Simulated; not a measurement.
Computed results, one entry a study.

### Au wire along [110], 14 atoms a period: bands along the axis

The cell holds 14 atoms: 14 Au. Cell: a = 15.120 Å, b = 15.625 Å, c = 2.777 Å, α = 90.0°, β = 90.0°, γ = 90.0°. Vacuum lies along a and b. The structure's axis is c.

- method: DFT PBE, plane waves, PAW; relaxation of a wire's period; PAW set soft_1 (and 1 further level or step)
- program: unnamed code
- settings of one run: cutoff 420 eV, 1×1×28 k-mesh, Fermi-Dirac occupations, smearing width 0.05 eV, PAW set soft 1
- cost: 2 runs, 5.3 min in all on 4 threads of Arm Neoverse V2, shared host (the runs of this entry)
- notes: Values taken over the cell’s volume include its vacuum. Spin-orbit coupling is left out.
- cell length, PBE: 2.777 Å
- ballistic conductance by band crossings, a lower bound, PBE: 12 G₀

Under PBE the cell's length is 2.78 Å, and the bands cross the Fermi level 12 times between Γ and Z, which gives a perfect wire at least 12 G₀ (opposite crossings within one step of the path cancel in such a count). Spin-orbit coupling is left out, which matters for the bands of heavy atoms.

[Hosts, paths, dates, database ids (printed as entryN), source tags and the programs' standing remarks are cut or masked in the printed files.]
